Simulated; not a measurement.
# What other settings do to the phonons of GaSb (model cell, started as rocksalt type), part 2 of 2

Aim: a phonon run on GaSb (model cell, started as rocksalt type) at the usual settings, then tests of other inputs against it.

DFT LDA, scalar-relativistic, plane waves, PAW.

So far, highest frequency on the path or at a solved wavevector (cm⁻¹): step 3 (the dispersion) 153; step 4 (q mesh 2×2×2, other threshold) 149.

The structure was built from a prototype and need not be the compound's stable phase.

**5. Test: Fermi-Dirac smearing 0.25 eV**

The change under test: Fermi-Dirac smearing 0.25 eV. Smearing changes how the states near the Fermi level or the gap screen a displacement. Against the base run the input also has a 2×2×2 q mesh.

Input file input.yaml:

```yaml
crystal:
  lattice:
    - [0.0, 2.8225905419, 2.8225905419]
    - [2.8225905419, 0.0, 2.8225905419]
    - [2.8225905419, 2.8225905419, 0.0]
  atoms:
    - { symbol: Ga, position: [0.0, 0.0, 0.0] }
    - { symbol: Sb, position: [0.5, 0.5, 0.5] }
kpoints:
  mp_grid: { grid: [12, 12, 12] }
hamiltonian:
  xc: lda
scf:
  occupations: { method: fermi_dirac, width: 0.25 }
output:
  eigenvalues: true
phonons:
  method: dfpt
  qmesh: [2, 2, 2]
  temperatures: { t_max: 1000, t_step: 50 }
  qpath:
    path:
      - [[0.0, 0.0, 0.0], [0.5, 0.0, 0.5], [0.625, 0.25, 0.625]]
      - [[0.375, 0.375, 0.75], [0.0, 0.0, 0.0], [0.5, 0.5, 0.5], [0.5, 0.25, 0.75], [0.5, 0.0, 0.5]]
    npoints: 10
```

Started as:

```bash
dft run input.yaml --threads 4 --pin off --max-ram 7168MiB --backend cpu --events-out ev --progress --plain --runs-dir out
```

Numbers of over 12 decimals in the logs are rounded to 6 here.

The log of the run:

```text
band count auto-derived: 19 (N_el = 28.0; filled up to band 14; 18 by the electrons, moments and atoms)
[...]
Crystal: 2 atoms, lattice volume = 44.975 Å³
Basis set: ecut = 420 eV, 893 PW (Γ), exchange–correlation on 54×54×54 points (8 copies of the dense FFT grid, shifted against one another)
Bands: 19, of which v1, the nominal top of the filled ones, is band 14 counted from 1 (13 counted from 0)
Symmetry: 48 space group operations
k-points: 72 of 1728
[...]
SCF iter   1: F=—  HF=-10042.855494 eV  |F-HF|=—  |Δ(HF+E_count)|=         —  Δρ=7.07e-3  dr2=8.27e-3  ethr=1.77e-3  ⟨swp⟩=5.3  Hψ=6462  notcnv=0
[...]
SCF iter  10: F=-10042.851140 eV  HF=-10042.851140 eV  |F-HF|=3.64e-12  |Δ(HF+E_count)|=  2.18e-11  Δρ=5.36e-8  dr2=9.57e-13  ethr=1.00e-12  ⟨swp⟩=4.0  Hψ=6358  notcnv=0
SCF 1 converged in 10 iterations: F = -10042.851140 eV  dr2 = 9.57e-13
[...]
SCF iter   4: F=-10042.851140 eV  HF=-10042.851140 eV  |F-HF|=3.64e-12  |Δ(HF+E_count)|=  1.46e-11  Δρ=1.72e-7  dr2=5.99e-12  ethr=1.00e-12  ⟨swp⟩=3.8  Hψ=4137  notcnv=0
SCF 2 converged in 4 iterations: F = -10042.851140 eV  dr2 = 5.99e-12
[...]
WARN: eigensolver did not converge in 3 slots of this pass, the one above among them; of largest residual over every band (k=6): 1 band(s) unlocked (lowest unlocked band 18, counted from 0; max residual 5.86e-5 eV among the unlocked bands, 5.86e-5 eV over every band); of lowest unlocked band (k=5): band 18
[...]
SCF converged after 10 iterations
Free energy (F): -10042.851140 eV
[...]
Internal energy: -10042.645168 eV  (E = F + TS)
E sigma→0 (E₀):  -10042.748154 eV
Entropy (-TS):   -0.205972 eV (-102.986 meV/atom)
Fermi energy:    10.486097 eV
[...]
--- Band table (eV; the first three rows and the last of 72) ---
  k-point 0: bands = [... 10 lower, -1.8843, 10.6487, 10.6487, 10.6487, 10.7291, 16.9106, 16.9106, 16.9106, ... 1 higher]
  k-point 1: bands = [... 10 lower, -1.7908, 9.1747, 10.6445, 10.6445, 11.9406, 16.3678, 16.3678, 16.5113, ... 1 higher]
  k-point 2: bands = [... 10 lower, -1.5117, 7.5747, 10.6471, 10.6471, 12.7130, 15.3677, 15.3677, 15.8259, ... 1 higher]
  k-point 71: bands = [... 10 lower, 1.7778, 4.4508, 6.1528, 6.1528, 12.8285, 13.9364, 17.4039, 17.4039, ... 1 higher]
[...]
ASR residual: 6.075e-5 → 0.000e0 eV/Å²; symmetrization residual: 4.865e-5 eV/Å²
  ASR residual per site (eV/Å²): 4.54e-5 6.08e-5
  Γ frequencies (cm⁻¹): 0.00 0.00 0.00 124.52 124.52 124.52
--- Phonons (arbitrary-q DFPT): 3 irreducible q on the 2×2×2 mesh ---
[...]
interpolated dispersion: 62 rows × 6 modes
[...]
```

The job ended after 21 s (4 threads of AMD EPYC 9R45 (Zen 5), shared host; peak memory 1.3 GiB; 78 s of CPU time).

Numbers from this step:

| Quantity | Value |
| --- | --- |
| sum-rule residual before enforcement | 6.08e-5 eV/Å² |
| highest frequency on the path or at a solved wavevector | 155.7 cm⁻¹ |
| mean frequency | 97.7 cm⁻¹ |
| Debye temperature (second moment) | 196 K |
| logarithmic mean frequency | 87.5 cm⁻¹ |
| highest optical mode at the zone centre (no LO-TO term) | 124.5 cm⁻¹ |
| lowest optical zone-centre mode | 124.5 cm⁻¹ |
| lowest mode on the q mesh (acoustic modes at Γ apart) | 16.68 cm⁻¹ |
| zero-point energy per atom | 18.17 meV |
| heat capacity at 300 K | 24.42 J/(mol atoms K) |
| vibrational entropy at 300 K | 46.87 J/(mol atoms K) |

Frequencies (cm⁻¹) solved at each irreducible wavevector; negative means imaginary. Frequencies by wavevector, by row:

```tsv
q in reciprocal lattice units	star	mode 1	mode 2	mode 3	mode 4	mode 5	mode 6
0 0 0	1	0	0	0	124.5	124.5	124.5
0 0 -0.5	4	76.4	76.4	112.8	117.5	117.5	141
0 -0.5 -0.5	3	16.7	16.7	52.6	140	140	155.7
```

Patterns of degenerate modes are one choice out of their space. The modes at Γ (shares of kinetic energy by element, %):

```tsv
mode	frequency (cm⁻¹)	symmetry	Ga %	Sb %
1	0.0	acoustic	36	64
2	0.0	acoustic	36	64
3	0.0	acoustic	36	64
4	124.5	T1u	64	36
5	124.5	T1u	64	36
6	124.5	T1u	64	36
```

With Fermi-Dirac smearing 0.25 eV the modes at Γ move by up to 3.3 cm⁻¹.

**6. Test: first element's mass doubled**

The change under test: first element's mass doubled. Force constants stay, and frequencies scale with the masses. Against the base run the input also has a 2×2×2 q mesh.

Changes to input.yaml since step 5:

```diff
@@ -13,3 +13,3 @@
 scf:
-  occupations: { method: fermi_dirac, width: 0.25 }
+  occupations: { method: methfessel_paxton, width: 0.15 }
 output:
@@ -25 +25,2 @@
     npoints: 10
+  masses: [{ species: Ga, mass: 139.446 }]
```

The log of the run:

```text
[...]
Crystal: 2 atoms, lattice volume = 44.975 Å³
Basis set: ecut = 420 eV, 893 PW (Γ), exchange–correlation on 54×54×54 points (8 copies of the dense FFT grid, shifted against one another)
Bands: 18, of which v1, the nominal top of the filled ones, is band 14 counted from 1 (13 counted from 0)
Symmetry: 48 space group operations
k-points: 72 of 1728
[...]
SCF iter   1: F=—  HF=-10042.746290 eV  |F-HF|=—  |Δ(HF+E_count)|=         —  Δρ=6.81e-3  dr2=7.24e-3  ethr=1.77e-3  ⟨swp⟩=5.2  Hψ=6173  notcnv=0
[...]
SCF iter  10: F=-10042.742224 eV  HF=-10042.742224 eV  |F-HF|=0.00e0  |Δ(HF+E_count)|=  1.46e-11  S|Δr|=    0.00e0  Δρ=3.34e-8  dr2=5.56e-13  ethr=1.00e-12  ⟨swp⟩=5.8  Hψ=5536  notcnv=0
SCF 1 converged in 10 iterations: F = -10042.742224 eV  dr2 = 5.56e-13
[...]
SCF iter   5: F=-10042.742224 eV  HF=-10042.742224 eV  |F-HF|=3.64e-12  |Δ(HF+E_count)|=  3.64e-12  S|Δr|=    0.00e0  Δρ=6.83e-8  dr2=2.80e-12  ethr=1.00e-12  ⟨swp⟩=2.1  Hψ=2592  notcnv=0
SCF 2 converged in 5 iterations: F = -10042.742224 eV  dr2 = 2.80e-12
[...]
SCF converged after 10 iterations
[...]
Free energy (F): -10042.742224 eV
[...]
Internal energy: -10042.742324 eV  (E = F + TS)
E sigma→0 (E₀):  -10042.742249 eV
Entropy (-TS):   0.000100 eV (0.050 meV/atom)
Fermi energy:    10.525135 eV
[...]
--- Band table (eV; the first three rows and the last of 72) ---
  k-point 0: bands = [... 10 lower, -1.8845, 10.6481, 10.6481, 10.6481, 10.7237, 16.9073, 16.9073, 16.9073]
  k-point 1: bands = [... 10 lower, -1.7910, 9.1720, 10.6439, 10.6439, 11.9373, 16.3647, 16.3647, 16.5098]
  k-point 2: bands = [... 10 lower, -1.5119, 7.5721, 10.6467, 10.6467, 12.7097, 15.3645, 15.3645, 15.8240]
  k-point 71: bands = [... 10 lower, 1.7801, 4.4441, 6.1523, 6.1523, 12.8279, 13.9313, 17.4043, 17.4043]
[...]
ASR residual: 4.647e-6 → 0.000e0 eV/Å²; symmetrization residual: 5.030e-5 eV/Å²
  ASR residual per site (eV/Å²): 2.94e-7 4.65e-6
  Γ frequencies (cm⁻¹): 0.00 0.00 0.00 100.07 100.07 100.07
--- Phonons (arbitrary-q DFPT): 3 irreducible q on the 2×2×2 mesh ---
[...]
interpolated dispersion: 62 rows × 6 modes
[...]
```

Elapsed: 20 s, on 4 threads; peak memory 1.3 GiB.

This step gave:

| Property | Result |
| --- | --- |
| sum-rule residual before enforcement | 4.65e-6 eV/Å² |
| highest frequency on the path or at a solved wavevector | 129.9 cm⁻¹ |
| mean frequency | 80.4 cm⁻¹ |
| Debye temperature (second moment) | 160 K |
| logarithmic mean frequency | 72.4 cm⁻¹ |
| highest optical mode at the zone centre (no LO-TO term) | 100.1 cm⁻¹ |
| lowest optical zone-centre mode | 100.1 cm⁻¹ |
| lowest mode on the q mesh (acoustic modes at Γ apart) | 11.85 cm⁻¹ |
| zero-point energy per atom | 14.95 meV |
| heat capacity at 300 K | 24.59 J/(mol atoms K) |
| vibrational entropy at 300 K | 51.50 J/(mol atoms K) |

Frequencies (cm⁻¹) solved at each irreducible wavevector; negative means imaginary. Frequencies by wavevector, by row:

```tsv
q in reciprocal lattice units	star	mode 1	mode 2	mode 3	mode 4	mode 5	mode 6
0 0 0	1	0	0	0	100.1	100.1	100.1
0 0 -0.5	4	78.8	78.8	80.3	80.3	97.8	108.9
0 -0.5 -0.5	3	11.8	11.8	41.8	118.7	118.7	129.9
```

With first element's mass doubled the modes at Γ move by up to 21.1 cm⁻¹.

**7. Outcome**

- highest optical mode at the zone centre (no LO-TO term), base: 121 cm⁻¹
- lowest optical zone-centre mode, base: 121 cm⁻¹
- highest optical mode at the zone centre (no LO-TO term), SCF threshold 1e-05 eV: 121 cm⁻¹
- lowest optical zone-centre mode, SCF threshold 1e-05 eV: 121 cm⁻¹
- highest optical mode at the zone centre (no LO-TO term), Fermi-Dirac smearing 0.25 eV: 125 cm⁻¹
- lowest optical zone-centre mode, Fermi-Dirac smearing 0.25 eV: 125 cm⁻¹
- highest optical mode at the zone centre (no LO-TO term), first element's mass doubled: 100 cm⁻¹
- lowest optical zone-centre mode, first element's mass doubled: 100 cm⁻¹

What this shows: Of the tests that ran, the largest move (21.1 cm⁻¹) comes with first element's mass doubled. With SCF threshold 1e-05 eV the modes at Γ move by less than 0.1 cm⁻¹. With Fermi-Dirac smearing 0.25 eV the modes at Γ move by up to 3.3 cm⁻¹. With first element's mass doubled the modes at Γ move by up to 21.1 cm⁻¹. With no gap, or one that is small against the smearing, the frequencies hang on the k mesh and the smearing, most of all near Kohn anomalies. Spin-orbit coupling is left out, which can matter for the heavy elements here. The starting cell was built on a prototype and not taken from a measurement, so the phase need not exist. These are harmonic frequencies at zero temperature: anharmonic shifts, linewidths and thermal expansion are left out.

[Logs are printed without paths, hosts, clocks, repeated set-up lines and the standing remarks that a program may print on its own settings, such as how far it seeks lower states.]

[Hosts, paths, dates, database ids (printed as entryN), source tags and the programs' standing remarks are cut or masked in the printed files.]
